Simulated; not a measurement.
**Quasiparticle gap of BP (honeycomb monolayer)**

How far does one-shot GW move the PBE gap of BP (honeycomb monolayer)?

Program: an electronic-structure code. Level of theory: PBE, then G0W0 on it, plane waves, PAW. Results are calculated unless marked as measured.

### 1. Starting point

The cell holds 2 atoms: 1 B and 1 P. Its edges and angles: a = 3.213 Å, b = 3.213 Å, c = 23.200 Å, α = 90.0°, β = 90.0°, γ = 120.0°. Vacuum lies along c.

Coordinates:

```cif
data_structure
_symmetry_space_group_name_H-M 'P 1'
_symmetry_Int_Tables_number 1
_cell_length_a 3.2134
_cell_length_b 3.2134
_cell_length_c 23.2000
_cell_angle_alpha 90.000
_cell_angle_beta 90.000
_cell_angle_gamma 120.000
_cell_volume 207.47
loop_
_atom_site_label
_atom_site_type_symbol
_atom_site_fract_x
_atom_site_fract_y
_atom_site_fract_z
_atom_site_occupancy
B1 B 0.33333 0.66667 0.50000 1
P2 P 0.66667 0.33333 0.50000 1
```

The structure was relaxed with PBE. The runs that relaxed it are not among those shown. The Coulomb interaction is cut off across the vacuum.

### 2. The PBE band structure

Levels along a band path and on the mesh show where this functional puts the band edges.

This step: DFT, PBE, plane waves, PAW; PAW set soft_1.

File input.yaml:

```yaml
crystal:
  lattice:
    - [3.2134492997, 0.0, 0.0]
    - [-1.6067246498, 2.7829287273, 0.0]
    - [0.0, 0.0, 23.2]
  atoms:
    - { symbol: B, position: [0.3333333333, 0.6666666667, 0.4999992744] }
    - { symbol: P, position: [0.6666666667, 0.3333333333, 0.5000007256] }
  periodic: [true, true, false]
kpoints:
  mp_grid: { grid: [9, 9, 1] }
  band_path:
    path:
      - [0, 0, 0]
      - [0.5, 0, 0]
      - [0.3333333333333, 0.3333333333333, 0]
      - [0, 0, 0]
    npoints: 10
hamiltonian:
  xc: pbe
  pseudopotentials: { kind: paw, paw: { folder: soft_1 } }
scf:
  occupations: { method: fermi_dirac, width: 0.02 }
  n_extra_bands: 4
output:
  eigenvalues: true
  write_density: true
  write_potential: true
  elf: true
  volumetric_format: npy
```

On the command line:

```console
$ dft run input.yaml --threads 4 --pin off --max-ram 17510MiB --backend cpu --events-out ev --progress --plain --runs-dir out
```

Numbers of over 12 decimals in the logs are rounded to 6 here.

The program printed:

```text
Warning: the atoms were moved onto the symmetric positions of the space group found under crystal.symmetry.tolerance 1.0e-5 (fractional; no operation is sought that the atoms, as they stand in a round, miss by more than twice it, and no atom is moved by as much as it), and the run uses the moved positions. Before a round's move an operation carried an atom to 3.37e-5 Å from where it should land, the largest such dist [...]
scf.n_extra_bands = 4 over 4 filled bands (N_el = 8.0): the run solves 8 bands
Engine: dft, aarch64-unknown-linux-gnu
Pseudopotentials: kind: paw
Pseudopotential: B, paw, valence charge 3, recommended cutoff 420 eV (normal), soft_1/B.paw
Pseudopotential: P, paw, valence charge 5, recommended cutoff 420 eV (normal), soft_1/P.paw
Functional definition: PBE
  parameter kappa = 0.804
  parameter beta = 0.066725
  exchange = pbe_x(kappa = kappa, mu = beta*pi^2/3)
  correlation = pbe_c(beta = beta)
Crystal: 2 atoms, lattice volume = 207.473 Å³
Basis set: ecut = 420 eV, 4085 PW (Γ)
Bands: 8, of which v1, the nominal top of the filled ones, is band 4 counted from 1 (3 counted from 0)
Symmetry: 12 space group operations
Space group: P-6m2 (ITA 187), of the structure as read, at distance tolerance 5.9e-5 Å
k-points: 12 of 81 (time reversal used)
Non-local potential: B, projectors of the file, l = 0: 2, l = 1: 2, l = 2: 1
Non-local potential: P, projectors of the file, l = 0: 2, l = 1: 2, l = 2: 1
PAW form: soft (Blöchl's): semilocal exchange-correlation on the pseudo side does not see the compensation charge
PAW one-centre angular grid: B, 110 points (default); XC on 64 Gauss nodes
PAW one-centre angular grid: P, 110 points (default); XC on 64 Gauss nodes
Initial density: superposition of atomic densities (neutral atoms: chi_scale 0, normalization atom)
Initial wavefunctions: pseudopotential atomic-orbital guess
Functional: x = pbe(κ = 0.804, μ = 0.219515), c = pbe(β = 0.066725)
SCF iter   1: F=—  HF=-912.491655 eV  |F-HF|=—  |Δ(HF+E_count)|=         —  Δρ=3.09e-2  dr2=2.40e0  ethr=3.10e-3  ⟨swp⟩=12.2  Hψ=1345  notcnv=0
preconditioner: auto → LDOS  [metal: Δε(μ)=0.038 eV  Ē_g=11.972 eV  σ=0.020 eV  W_gap=0.45  n_scr=10 (ndim 8)  ℏωp=7.3 eV  f_vac=0.766  D(μ)=0.99/eV (n_scr^D=6)  β→1.0]
SCF iter   2: F=—  HF=-911.646114 eV  |F-HF|=—  |Δ(HF+E_count)|=   8.46e-1  Δρ=9.63e-3  dr2=1.32e-1  ethr=3.10e-3  ⟨swp⟩=4.8  Hψ=392  notcnv=0
preconditioner: auto → none  [insulator: Δε(μ)=1.117 eV  Ē_g=11.187 eV  σ=0.020 eV  W_gap=1.00  n_scr=10 (ndim 8)  ℏωp=7.3 eV  f_vac=0.781  D(μ)=0.00/eV (n_scr^D=0)  ε∞_Penn≈1.4  β→0.5]
SCF iter   3: F=—  HF=-911.677448 eV  |F-HF|=—  |Δ(HF+E_count)|=   3.13e-2  Δρ=1.95e-3  dr2=4.44e-3  ethr=1.65e-3  ⟨swp⟩=3.7  Hψ=283  notcnv=0
SCF iter   4: F=—  HF=-911.684747 eV  |F-HF|=—  |Δ(HF+E_count)|=   7.30e-3  Δρ=7.71e-4  dr2=1.62e-3  ethr=5.55e-5  ⟨swp⟩=4.4  Hψ=288  notcnv=0
SCF iter   5: F=—  HF=-911.684583 eV  |F-HF|=—  |Δ(HF+E_count)|=   1.64e-4  Δρ=7.67e-5  dr2=5.92e-6  ethr=2.02e-5  ⟨swp⟩=3.6  Hψ=208  notcnv=0
SCF iter   6: F=—  HF=-911.684583 eV  |F-HF|=—  |Δ(HF+E_count)|=   3.44e-7  Δρ=1.68e-5  dr2=6.39e-7  ethr=7.39e-8  ⟨swp⟩=3.1  Hψ=222  notcnv=0
SCF iter   7: F=-911.684583 eV  HF=-911.684583 eV  |F-HF|=5.29e-8  |Δ(HF+E_count)|=   2.25e-8  Δρ=1.15e-6  dr2=2.13e-9  ethr=1.25e-9  ⟨swp⟩=7.9  Hψ=622  notcnv=0
SCF 1 converged in 7 iterations: F = -911.684583 eV  dr2 = 2.13e-9
  greatest PAW one-centre occupation: 0.767 electrons in one spin orbital (limit 2), on the P atom at site 1 (counted from 0), in its partial waves of l = 0
NSCF: frozen V_eff on 31 k-points
WARN: The output density's exchange-correlation potential varies sharply where the density is thin. Do not read a vacuum level from v_tot or v_xc, or from such a field of the output density. On a cell that repeats whose density bears no net charge and no dipole along the vacuum's axis use v_es (v_loc + v_h of the components); under efield.dipole_correction with no amplitude use v_es + v_field, which holds any externa [...]
SCF converged after 7 iterations
Free energy (F): -911.684583 eV
Harris-Foulkes:  -911.684583 eV  (|F-HF|=5.29e-8)
Internal energy: -911.684583 eV  (E = F + TS)
E sigma→0 (E₀):  -911.684583 eV
Fermi energy:    -4.674112 eV
--- Per-component energies (eV) ---
  E_band       = -89.097755
  E_kinetic    = 117.413969
  E_local      = -3424.638854  (includes V_loc(G=0)·N_el)
  E_nonlocal   = 40.685917
  E_hartree    = 1643.094911
  E_xc         = -104.960644
  E_vxc        = -98.457742  (∫ρ·V_xc dr)
  E_paw        = -636.391203  (= ΣΔE_a)
  E_vpaw       = -10.290676  (= ΣTr[D̂ρ^β])
  E_aug_tail   = 0.000005  (compensation charges beyond the density's cutoff)
  E_ewald      = 1453.111316
  E_smearing   = -0.000000  (= −TS)
  E_closure    = 0.000000  (closes the sum)
  Σ components = -911.684583   (vs F -911.684583, Δ=0.00e0)
--- Band table (eV; the first three rows and the last of 12) ---
  k-point 0: bands = ["-18.8010", "-9.2591", "-6.7840", "-6.7840", "-1.3598 (-1.3599°)", "-0.4727", "-0.4727", "-0.2348"]
  k-point 1: bands = ["-18.6140", "-9.0559", "-7.6882", "-7.1273", "-1.1649 (-1.1650°)", "-0.7628 (-0.7629°)", "-0.0004", "0.2684"]
  k-point 2: bands = ["-18.0629", "-9.5798", "-8.4559", "-7.8080", "-1.4467", "-0.3967 (-0.3968°)", "0.5003", "0.7461"]
  k-point 11: bands = ["-15.3784", "-13.0327", "-11.3832", "-5.1204", "-4.2278", "1.2595", "2.1497", "3.3227"]
  ° read free of the cell's end (the report's vacuum.weakly_bound_levels)
```

Elapsed: 2.5 s, on 4 threads of Arm Neoverse V1, shared host; peak memory 0.4 GiB.

The column dr2 measures how far the density is from self-consistency, as an energy; F and HF (Harris–Foulkes) agree once it is small.

Numbers from this step:

```yaml
filled_bands: 4
gap: 0.8926 eV
valence_top_at: K
conduction_bottom_at: K
least_direct_gap: 0.8926 eV
cell_height: 23.2 Å
thickness_between_outer_atoms: 0 Å
ionisation_potential_top_face: 5.120 eV
electron_affinity_top_face: 4.228 eV
```

Over mesh and path the gap is 0.893 eV, direct, at k = (0.333, 0.333, 0.000). The program's warnings for this run: structure snapped to symmetry; xc potential rough in thin density.

Electronic bands along the path, in eV, zero at the top of the highest nominally filled band; v1 is the highest filled band, c1 the lowest empty one:

| point | v4 | v3 | v2 | v1 | c1 | c2 | c3 | c4 |
| --- | --- | --- | --- | --- | --- | --- | --- | --- |
| Γ | -13.68 | -4.14 | -1.66 | -1.66 | 3.76 | 4.65 | 4.65 | 4.89 |
| halfway | -12.75 | -4.97 | -3.13 | -2.85 | 3.53 | 4.96 | 5.11 | 6.08 |
| M | -10.90 | -8.32 | -3.65 | -1.05 | 1.47 | 2.83 | 7.83 | 8.78 |
| halfway | -10.65 | -8.12 | -5.00 | -0.71 | 1.39 | 4.82 | 7.54 | 8.04 |
| K | -10.26 | -7.91 | -6.26 | 0.00 | 0.89 | 6.38 | 7.27 | 8.44 |
| halfway | -12.45 | -5.29 | -3.79 | -2.80 | 4.55 | 4.83 | 5.39 | 6.44 |
| Γ | -13.68 | -4.14 | -1.66 | -1.66 | 3.76 | 4.65 | 4.65 | 4.89 |

The electronic bands as a text plot (rows in eV, shown from -8.0 to 4.9 only):

```
    4.6 |+++++  ++                 +                +++++++++++++
    4.1 |   ++++    ++            +                      +++++++
    3.5 |+++    ++++++          ++                ++            +
    3.0 |             ++++++++++
    2.5 |               ++                     +++
    1.9 |                 ++                 ++
    1.4 |                   ++++++++++     ++
    0.9 |                             +++++
    0.3 |
   -0.2 |                            ********
   -0.8 |                      ******        **
   -1.3 |                 *****
   -1.8 |*****          **                     ***         ******
   -2.4 |   ******    **                          **     ****
   -2.9 |         ****                              *****
   -3.4 |     ****    ********                        *****
   -4.0 |*********            ****                  **     ******
   -4.5 |                         *               **  ***
   -5.0 |         **               *           ***  **
   -5.6 |                           **       **
   -6.1 |           **                *******     **
   -6.7 |             **                       ***
   -7.2 |
   -7.7 |               **           **********
         Γ                   M           K                      Γ
```

ELF in the ca plane at fractional y = 0.333, with atoms of P within 0.2 Å of it. It is the smooth field of the valence electrons, not physical close to the nuclei.

Values, 5 rows by 16 columns, each cell a mean:
```
0.00 0.00 0.00 0.00 0.00 0.04 0.38 0.73 0.68 0.59 0.11 0.00 0.00 0.00 0.00 0.00
0.00 0.00 0.00 0.00 0.00 0.07 0.53 0.57 0.26 0.71 0.20 0.01 0.00 0.00 0.00 0.00
0.00 0.00 0.00 0.00 0.00 0.04 0.39 0.73 0.67 0.60 0.12 0.00 0.00 0.00 0.00 0.00
0.00 0.00 0.00 0.00 0.00 0.01 0.14 0.53 0.63 0.28 0.03 0.00 0.00 0.00 0.00 0.00
0.00 0.00 0.00 0.00 0.00 0.01 0.13 0.52 0.62 0.27 0.03 0.00 0.00 0.00 0.00 0.00
```
Columns run along c (16.0 Å, from fractional 0.16 to 0.84 of the cell), rows up along a (3.2 Å). Atoms in or near the plane, at fractional coordinates: P at (0.50, 0.67).

Electrostatic potential energy in the ca plane at fractional y = 0.333, with atoms of P within 0.2 Å of it. With pseudopotentials it is smooth inside the atoms' cores, unlike the true potential.

Ten even steps from '0' (-35 eV) to '9' (0 eV), each cell a mean:
```
99999999999999999999742379999999999999999999
99999999999999999998300038999999999999999999
99999999999999999997200017999999999999999999
99999999999999999998400038999999999999999999
99999999999999999999753479999999999999999999
99999999999999999999877789999999999999999999
99999999999999999999987889999999999999999999
99999999999999999999877789999999999999999999
```
Columns run along c (16.0 Å, from fractional 0.16 to 0.84 of the cell; values clipped at the 3rd and 97th percentile), rows up along a (3.2 Å). Atoms in or near the plane, at fractional coordinates: P at (0.50, 0.67).

(Part 1 of 2 ends here.)

[Paths, hosts, dates, memory and timing lines, banners, echoed tables and standing remarks are left out of the program output.]

[Logs are printed without paths, hosts, clocks, repeated set-up lines and the standing remarks that a program may print on its own settings, such as how far it seeks lower states.]

[Runs of the session that timed out or met a known fault of the program may be left out.]

[Cells called generated may have been cut or substituted from an entry of the Crystallography Open Database or the Materials Project.]

[Hosts, paths, dates, database ids (printed as entryN), source tags and the programs' standing remarks are cut or masked in the printed files.]
